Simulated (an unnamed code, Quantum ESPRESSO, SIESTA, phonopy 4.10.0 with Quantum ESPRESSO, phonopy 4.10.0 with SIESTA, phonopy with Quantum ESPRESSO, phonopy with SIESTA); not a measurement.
**MgPbS3 (Pm-3m): converging finite-displacement phonons**

Aim: how the phonons of MgPbS3 (Pm-3m) from displaced cells move with one setting.

Program: Quantum ESPRESSO 7.5. Level of theory: DFT LDA, plane waves, GBRV ultrasoft pseudopotentials (first level). Results are calculated unless marked as measured.

This is a report of a sequence of runs, with most program output left out.

The structure was built from a prototype and need not be the compound's stable phase.

## 1. Set-up

It takes space group Pm-3m (No. 221, cubic). Conventional cell: a = 5.125 Å, b = 5.125 Å, c = 5.125 Å, α = 90.00°, β = 90.00°, γ = 90.00°. Nearest to Mg lie 12 S at 3.62 Å. Nearest to Pb lie 6 S at 2.56 Å. Nearest to S lie 2 Pb at 2.56 Å. Farther neighbours and most contacts between anions are not listed.

## 2. A probe with smearing

A cheap run with smearing and empty bands tells whether the crystal has a gap, which sets the smearing width and the k meshes later on.

This step: DFT LDA, scalar-relativistic, plane waves, PAW; PAW set soft_1 (unnamed code).

input.yaml reads:

```yaml
crystal:
  lattice:
    - [5.1254, 0.0, 0.0]
    - [0.0, 5.1254, 0.0]
    - [0.0, 0.0, 5.1254]
  atoms:
    - { symbol: Mg, position: [0.0, 0.0, 0.0] }
    - { symbol: Pb, position: [0.5, 0.5, 0.5] }
    - { symbol: S, position: [0.5, 0.5, 0.0] }
    - { symbol: S, position: [0.5, 0.0, 0.5] }
    - { symbol: S, position: [0.0, 0.5, 0.5] }
kpoints:
  mp_grid: { grid: [4, 4, 4] }
hamiltonian:
  xc: lda
  pseudopotentials: { kind: paw, paw: { folder: soft_1 }, xc_functional: pbe }
scf:
  occupations: { method: gaussian, width: 0.1 }
output:
  forces: true
  stress: true
  eigenvalues: true
```

Run with:

```
> dft run input.yaml --threads 4 --pin off --max-ram 9216MiB --backend cpu --events-out ev --progress --plain --runs-dir out
```

Elapsed: 1.6 s, on 4 threads of AMD EPYC 9B14 (Zen 4), shared host; peak memory 0.44 GiB; 2.7 s of CPU time.

Numbers from this step:

* pressure: -2.107 GPa
* volume per atom: 26.93 Å³
* gap on the k-mesh: 0 eV

No gap opens on this mesh, so smearing is kept; the start stands at -2.1 GPa.

## 3. The level's own cell, Quantum ESPRESSO LDA

A level has its own equilibrium cell, which is sought here; levels that aren't relaxed below take the first one's cell. Plane waves with GBRV ultrasoft potentials: the basis doesn't move with the atoms and converges with the cutoff.

This step: DFT LDA, plane waves, GBRV ultrasoft pseudopotentials (Quantum ESPRESSO 7.5).

relax.py reads:

```python
import os
import numpy as np
from ase.io import read, write
from ase.calculators.espresso import Espresso, EspressoProfile
from ase.constraints import FixSymmetry
from ase.optimize import BFGS
from ase.filters import FrechetCellFilter

def calculator(label):
    return Espresso(profile=EspressoProfile(command='mpirun -n 4 pw.x -nk 4', pseudo_dir=os.path.abspath('pseudo')), directory=label,
                    pseudopotentials={'Mg': 'Mg.upf', 'Pb': 'Pb.upf', 'S': 'S.upf'}, kpts=(8, 8, 8),
                    input_data=dict(ecutwfc=61.0, ecutrho=366.0, occupations='smearing', smearing='fd', degauss=0.00735, conv_thr=1e-10,
                                    mixing_beta=0.7, electron_maxstep=200, tprnfor=True, tstress=True))

atoms = read('POSCAR')
atoms.set_constraint(FixSymmetry(atoms, symprec=1e-3))
atoms.calc = calculator('relax')
opt = BFGS(FrechetCellFilter(atoms), trajectory='relax.traj')
if not opt.run(fmax=0.002, steps=80):
    raise RuntimeError('relaxation not converged')
print('cell', atoms.cell.cellpar().round(4), 'volume per atom', round(atoms.get_volume() / len(atoms), 4))
```

POSCAR reads:

```
Mg Pb S 
 1.0000000000000000
     5.1254000000000000    0.0000000000000000    0.0000000000000000
     0.0000000000000000    5.1254000000000000    0.0000000000000000
     0.0000000000000000    0.0000000000000000    5.1254000000000000
 Mg  Pb  S  
   1   1   3
Direct
  0.0000000000000000  0.0000000000000000  0.0000000000000000
  0.4999999999999999  0.4999999999999999  0.4999999999999999
  0.4999999999999999  0.4999999999999999  0.0000000000000000
  0.4999999999999999  0.0000000000000000  0.4999999999999999
  0.0000000000000000  0.4999999999999999  0.4999999999999999
```

Run with:

```
> python relax.py
```

Relaxation path:

```tsv
step	energy less that of the first step (eV)	volume (Å³)
1	0.0000	134.64
2	-0.0086	134.12
3	-0.0645	126.65
4	-0.0652	127.31
5	-0.0652	127.26
```

```tsv
conventional cell, symmetrised	before	after	change
a (Å)	5.125	5.030	-1.9 %
b (Å)	5.125	5.030	-1.9 %
c (Å)	5.125	5.030	-1.9 %
volume (Å³/atom)	26.93	25.45	-5.5 %
```

Final coordinates:

```xyz
5
Lattice="5.0300 0.0000 0.0000 0.0000 5.0300 0.0000 0.0000 0.0000 5.0300" Properties=species:S:1:pos:R:3 pbc="T T T"
Mg    0.0000    0.0000    0.0000
Pb    2.5150    2.5150    2.5150
S     2.5150    2.5150    0.0000
S     2.5150    0.0000    2.5150
S     0.0000    2.5150    2.5150
```

Numbers from this step:

```
volume per atom : 25.45 Å³
```

The cutoff is raised for this step, since the stress converges more slowly than the forces and a low one would shrink the cell.

## 4. Forces on displaced atoms, Quantum ESPRESSO LDA (own cell)

At the zone centre all cells move alike, so single atoms of the unit cell are moved, by 0.02 Å along the few directions that symmetry leaves unlike. A plane-wave run of another program serves as the yardstick of the series.

forces.py reads:

```python
import os
import numpy as np
from ase.io import read, write
from ase.calculators.espresso import Espresso, EspressoProfile
from glob import glob

def calculator(label):
    return Espresso(profile=EspressoProfile(command='mpirun -n 4 pw.x -nk 4', pseudo_dir=os.path.abspath('pseudo')), directory=label,
                    pseudopotentials={'Mg': 'Mg.upf', 'Pb': 'Pb.upf', 'S': 'S.upf'}, kpts=(8, 8, 8),
                    input_data=dict(ecutwfc=45.0, ecutrho=270.0, occupations='smearing', smearing='fd', degauss=0.00735, conv_thr=1e-10,
                                    mixing_beta=0.7, electron_maxstep=200, tprnfor=True, tstress=False))

forces = []
for name in sorted(glob('POSCAR-*')):
    atoms = read(name, format='vasp')
    atoms.calc = calculator(name.replace('POSCAR', 'disp'))
    forces.append(atoms.get_forces())
    print(name, 'energy', round(atoms.get_potential_energy(), 6), 'eV  largest force', round(float(abs(forces[-1]).max()), 5), 'eV/A', flush=True)
np.save('forces.npy', np.array(forces))
```

POSCAR reads:

```
Mg Pb S 
 1.0000000000000000
     5.0299794999999987    0.0000000000000000    0.0000000000000000
     0.0000000000000000    5.0299794999999987    0.0000000000000000
     0.0000000000000000    0.0000000000000000    5.0299794999999987
 Mg  Pb  S  
   1   1   3
Direct
  0.0000000000000000  0.0000000000000000  0.0000000000000000
  0.5000000000000000  0.5000000000000000  0.5000000000000000
  0.5000000000000000  0.5000000000000000  0.0000000000000000
  0.5000000000000000  0.0000000000000000  0.5000000000000000
  0.0000000000000000  0.5000000000000000  0.5000000000000000
```

displace.py reads:

```python
import phonopy
from phonopy.interface.calculator import read_crystal_structure, write_supercells_with_displacements

cell, info = read_crystal_structure('POSCAR', interface_mode='vasp')
ph = phonopy.Phonopy(cell, supercell_matrix=[1, 1, 1], primitive_matrix='P')
ph.generate_displacements(distance=0.02)
write_supercells_with_displacements('vasp', ph.supercell, ph.supercells_with_displacements)
ph.save('phonopy_disp.yaml')
print(len(ph.supercells_with_displacements), 'displaced supercells of', len(ph.supercell), 'atoms')
```

Run with:

```
> python displace.py
> python forces.py
```

The largest force components lie between 0.047 and 0.22 eV/Å. The forces are taken at 45 Ry, well under the cutoff of the relaxation, so they carry a larger basis error.

## 5. Force constants by phonopy, Quantum ESPRESSO LDA (own cell)

Forces over shifts give the constants, symmetry fills in the rest, and the drift of the forces is removed so that the acoustic modes vanish at Γ.

phonons.py reads:

```python
import numpy as np
import phonopy

ph = phonopy.load('phonopy_disp.yaml', produce_fc=False, is_nac=False)
f = np.load('forces.npy')
ph.forces = f - f.mean(axis=1, keepdims=True)
ph.produce_force_constants()
ph.symmetrize_force_constants()
ph.run_qpoints([[0, 0, 0]])
print('THz', np.round(ph.qpoints.frequencies[0], 3))
ph.set_irreps([0, 0, 0], degeneracy_tolerance=0.05)
ph.show_irreps()
```

Run with:

```
> python phonons.py
```

Worked out from the results:

```yaml
highest_optical_zone_centre_mode_no_lo_to_term: 366.8 cm⁻¹
lowest_optical_zone_centre_mode: -200.0 cm⁻¹
```

No LO-TO term; unit eigenvectors of the mass-weighted matrix. Modes at Γ, with each element's share of the kinetic energy (negative means imaginary):

```tsv
mode	frequency (cm⁻¹)	symmetry	Mg %	Pb %	S %
1	-200.0	T1u	66	0	34
2	-200.0	T1u	66	0	34
3	-200.0	T1u	66	0	34
4	-183.7	T2u	0	0	100
5	-183.7	T2u	0	0	100
6	-183.7	T2u	0	0	100
7	-16.6	T1u	27	28	45
8	-16.6	T1u	27	28	45
9	-16.6	T1u	27	28	45
10	0.0	T1u	7	63	29
11	0.0	T1u	7	63	29
12	0.0	T1u	7	63	29
13	366.8	T1u	0	8	92
14	366.8	T1u	0	8	92
15	366.8	T1u	0	8	92
```

Displacements in mode 3 (-200.0 cm⁻¹), the largest set to 1:
```
Mg1  0.13  0.30  1.00
Pb2  0.00  0.01  0.03
S3  -0.06 -0.13 -0.05
S4  -0.06 -0.01 -0.44
S5  -0.01 -0.13 -0.44
```

Displacements in mode 8 (-16.6 cm⁻¹), the largest set to 1:
```
Mg1  0.83 -0.04 -1.00
Pb2 -0.29  0.01  0.35
S3   0.66 -0.03  0.09
S4   0.66  0.00 -0.80
S5  -0.07 -0.03 -0.80
```

The lowest optical mode at Γ is imaginary, 200i cm⁻¹.

## 6. Displaced cells, smearing 0.1 eV

Smearing blurs the Fermi surface: a wide one hides anomalies, a narrow one needs more k-points. Strictly confined atomic orbitals (DZP) keep the basis small; forces then carry an error of the basis and a ripple from the real-space grid.

This step: DFT LDA, numerical atomic orbitals (DZP), PseudoDojo norm-conserving pseudopotentials converted to PSML (SIESTA 5.4.2).

forces.py reads:

```python
import os
import numpy as np
from ase.io import read, write
from ase.units import Rydberg
from ase.calculators.siesta import Siesta
from ase.calculators.siesta.parameters import Species
from glob import glob

def calculator(label):
    return Siesta(label='siesta', directory=label, command='mpirun -n 4 siesta < PREFIX.fdf > PREFIX.out', xc='PW92', basis_set='DZP',
                  energy_shift=0.002 * Rydberg, mesh_cutoff=800 * Rydberg, spin='non-polarized', pseudo_path=os.path.abspath('pseudo'), symlink_pseudos=True,
                  species=[Species(symbol=e, basis_set='DZP', pseudopotential=e + '.psml') for e in ['Mg', 'Pb', 'S']],
                  fdf_arguments={'kgrid.MonkhorstPack': ['8 0 0 0.0', '0 8 0 0.0', '0 0 8 0.0'], 'SCF.DM.Tolerance': 1e-6, 'MaxSCFIterations': 200, 'SCF.MustConverge': True,
                                 'ElectronicTemperature': '0.1 eV', 'SCF.Mixer.Weight': 0.2, 'SCF.Mixer.History': 8, 'Diag.ParallelOverK': True,
                                 'Grid.CellSampling': ['0.5 0.5 0.0', '0.5 0.0 0.5', '0.0 0.5 0.5']})

forces = []
for name in sorted(glob('POSCAR-*')):
    atoms = read(name, format='vasp')
    atoms.calc = calculator(name.replace('POSCAR', 'disp'))
    forces.append(atoms.get_forces())
    print(name, 'energy', round(atoms.get_potential_energy(), 6), 'eV  largest force', round(float(abs(forces[-1]).max()), 5), 'eV/A', flush=True)
np.save('forces.npy', np.array(forces))
```

POSCAR is that of step 4.

displace.py is that of step 4.

Run with:

```
> python displace.py
> python forces.py
```

The largest force components lie between 0.037 and 0.26 eV/Å.

## 7. From forces to phonons, smearing 0.1 eV

phonons.py is that of step 5.

Run with:

```
> python phonons.py
```

The highest optical mode goes from 367 cm⁻¹ in the first run to 392 cm⁻¹ in the same cell.

## 8. The two compared: Quantum ESPRESSO LDA GBRV ultrasoft 45 (own cell) and SIESTA LDA DZP, width 0.1 eV

Both runs label their modes, so like is set beside like.

Numbers from this step:

```yaml
root_mean_square_difference: 18.77 cm⁻¹
largest_difference: 25.42 cm⁻¹
```

Optical modes, paired by symmetry label. Frequencies side by side, by row:

```tsv
q (reciprocal lattice)	mode	Quantum ESPRESSO LDA GBRV ultrasoft 45 (own cell) (cm⁻¹)	SIESTA LDA DZP, width 0.1 eV (cm⁻¹)
0 0 0	1	-200	-188.3
0 0 0	2	-200	-188.3
0 0 0	3	-200	-188.3
0 0 0	4	-183.7	-185.7
0 0 0	5	-183.7	-185.7
0 0 0	6	-183.7	-185.7
0 0 0	7	-16.59	-42.01
0 0 0	8	-16.59	-42.01
0 0 0	9	-16.59	-42.01
0 0 0	13	366.8	391.7
0 0 0	14	366.8	391.7
0 0 0	15	366.8	391.7
```

The largest difference on the solved modes is 25.4 cm⁻¹, 6.9 % of the first level's highest frequency, on a mode that goes from 17i to 42i cm⁻¹.

## 9. Forces on displaced atoms, smearing 0.02 eV

Edit forces.py of step 6 so:

```diff
@@ -13,3 +13,3 @@
                   fdf_arguments={'kgrid.MonkhorstPack': ['8 0 0 0.0', '0 8 0 0.0', '0 0 8 0.0'], 'SCF.DM.Tolerance': 1e-6, 'MaxSCFIterations': 200, 'SCF.MustConverge': True,
-                                 'ElectronicTemperature': '0.1 eV', 'SCF.Mixer.Weight': 0.2, 'SCF.Mixer.History': 8, 'Diag.ParallelOverK': True,
+                                 'ElectronicTemperature': '0.02 eV', 'SCF.Mixer.Weight': 0.2, 'SCF.Mixer.History': 8, 'Diag.ParallelOverK': True,
                                  'Grid.CellSampling': ['0.5 0.5 0.0', '0.5 0.0 0.5', '0.0 0.5 0.5']})
```

POSCAR is that of step 6.

displace.py is that of step 6.

Run with:

```
> python displace.py
> python forces.py
```

The largest force components lie between 0.037 and 0.26 eV/Å.

## 10. Force constants by phonopy, smearing 0.02 eV

phonons.py is that of step 7.

Run with:

```
> python phonons.py
```

The highest optical mode goes from 367 cm⁻¹ in the first run to 392 cm⁻¹ in the same cell.

## 11. Side by side: Quantum ESPRESSO LDA GBRV ultrasoft 45 (own cell) and SIESTA LDA DZP, width 0.02 eV

Worked out from the results:

```yaml
root_mean_square_difference: 26.84 cm⁻¹
largest_difference: 38.7 cm⁻¹
```

Optical modes, paired by symmetry label. Frequencies side by side, by row:

```tsv
q (reciprocal lattice)	mode	Quantum ESPRESSO LDA GBRV ultrasoft 45 (own cell) (cm⁻¹)	SIESTA LDA DZP, width 0.02 eV (cm⁻¹)
0 0 0	1	-200	-188
0 0 0	2	-200	-188
0 0 0	3	-200	-188
0 0 0	4	-183.7	-222.4
0 0 0	5	-183.7	-222.4
0 0 0	6	-183.7	-222.4
0 0 0	7	-16.59	-41.53
0 0 0	8	-16.59	-41.53
0 0 0	9	-16.59	-41.53
0 0 0	13	366.8	391.6
0 0 0	14	366.8	391.6
0 0 0	15	366.8	391.6
```

The largest difference on the solved modes is 38.7 cm⁻¹, 11 % of the first level's highest frequency, on a mode that goes from 184i to 222i cm⁻¹.

## 12. Displaced cells, smearing 0.05 eV

Edit forces.py of step 9 so:

```diff
@@ -13,3 +13,3 @@
                   fdf_arguments={'kgrid.MonkhorstPack': ['8 0 0 0.0', '0 8 0 0.0', '0 0 8 0.0'], 'SCF.DM.Tolerance': 1e-6, 'MaxSCFIterations': 200, 'SCF.MustConverge': True,
-                                 'ElectronicTemperature': '0.02 eV', 'SCF.Mixer.Weight': 0.2, 'SCF.Mixer.History': 8, 'Diag.ParallelOverK': True,
+                                 'ElectronicTemperature': '0.05 eV', 'SCF.Mixer.Weight': 0.2, 'SCF.Mixer.History': 8, 'Diag.ParallelOverK': True,
                                  'Grid.CellSampling': ['0.5 0.5 0.0', '0.5 0.0 0.5', '0.0 0.5 0.5']})
```

POSCAR is that of step 9.

displace.py is that of step 9.

Run with:

```
> python displace.py
> python forces.py
```

The largest force components lie between 0.037 and 0.26 eV/Å.

## 13. From forces to phonons, smearing 0.05 eV

phonons.py is that of step 10.

Run with:

```
> python phonons.py
```

The highest optical mode goes from 367 cm⁻¹ in the first run to 392 cm⁻¹ in the same cell.

## 14. Side by side: Quantum ESPRESSO LDA GBRV ultrasoft 45 (own cell) and SIESTA LDA DZP, width 0.05 eV

Worked out from the results:

| Quantity | Value |
| --- | --- |
| root-mean-square difference | 20.27 cm⁻¹ |
| largest difference | 25.12 cm⁻¹ |

Optical modes, paired by symmetry label. Frequencies side by side, by row:

```tsv
q (reciprocal lattice)	mode	Quantum ESPRESSO LDA GBRV ultrasoft 45 (own cell) (cm⁻¹)	SIESTA LDA DZP, width 0.05 eV (cm⁻¹)
0 0 0	1	-200	-188.6
0 0 0	2	-200	-188.6
0 0 0	3	-200	-188.6
0 0 0	4	-183.7	-199.8
0 0 0	5	-183.7	-199.8
0 0 0	6	-183.7	-199.8
0 0 0	7	-16.59	-41.54
0 0 0	8	-16.59	-41.54
0 0 0	9	-16.59	-41.54
0 0 0	13	366.8	391.9
0 0 0	14	366.8	391.9
0 0 0	15	366.8	391.9
```

The largest difference on the solved modes is 25.1 cm⁻¹, 6.8 % of the first level's highest frequency, on a mode that goes from 367 to 392 cm⁻¹.

## 15. Displaced cells, smearing 0.2 eV

Edit forces.py of step 12 so:

```diff
@@ -13,3 +13,3 @@
                   fdf_arguments={'kgrid.MonkhorstPack': ['8 0 0 0.0', '0 8 0 0.0', '0 0 8 0.0'], 'SCF.DM.Tolerance': 1e-6, 'MaxSCFIterations': 200, 'SCF.MustConverge': True,
-                                 'ElectronicTemperature': '0.05 eV', 'SCF.Mixer.Weight': 0.2, 'SCF.Mixer.History': 8, 'Diag.ParallelOverK': True,
+                                 'ElectronicTemperature': '0.2 eV', 'SCF.Mixer.Weight': 0.2, 'SCF.Mixer.History': 8, 'Diag.ParallelOverK': True,
                                  'Grid.CellSampling': ['0.5 0.5 0.0', '0.5 0.0 0.5', '0.0 0.5 0.5']})
```

POSCAR is that of step 12.

displace.py is that of step 12.

Run with:

```
> python displace.py
> python forces.py
```

The largest force components lie between 0.035 and 0.26 eV/Å.

## 16. Force constants by phonopy, smearing 0.2 eV

phonons.py is that of step 13.

Run with:

```
> python phonons.py
```

The highest optical mode goes from 367 cm⁻¹ in the first run to 392 cm⁻¹ in the same cell.

## 17. Side by side: Quantum ESPRESSO LDA GBRV ultrasoft 45 (own cell) and SIESTA LDA DZP, width 0.2 eV

Numbers from this step:

- root-mean-square difference: 20.96 cm⁻¹
- largest difference: 26.79 cm⁻¹

Optical modes, paired by symmetry label. Frequencies side by side, by row:

```tsv
q (reciprocal lattice)	mode	Quantum ESPRESSO LDA GBRV ultrasoft 45 (own cell) (cm⁻¹)	SIESTA LDA DZP, width 0.2 eV (cm⁻¹)
0 0 0	1	-200	-184.8
0 0 0	2	-200	-184.8
0 0 0	3	-200	-184.8
0 0 0	4	-183.7	-170.2
0 0 0	5	-183.7	-170.2
0 0 0	6	-183.7	-170.2
0 0 0	7	-16.59	-43.38
0 0 0	8	-16.59	-43.38
0 0 0	9	-16.59	-43.38
0 0 0	13	366.8	391.7
0 0 0	14	366.8	391.7
0 0 0	15	366.8	391.7
```

The largest difference on the solved modes is 26.8 cm⁻¹, 7.3 % of the first level's highest frequency, on a mode that goes from 17i to 43i cm⁻¹.

[end of part 1 of 2]

[Host names and launcher messages were left out of these logs when they were recorded.]

[Logs are printed without paths, hosts, clocks, repeated set-up lines and the standing remarks that a program may print on its own settings, such as how far it seeks lower states.]

[Hosts, paths, dates, database ids (printed as entryN), source tags and the programs' standing remarks are cut or masked in the printed files.]
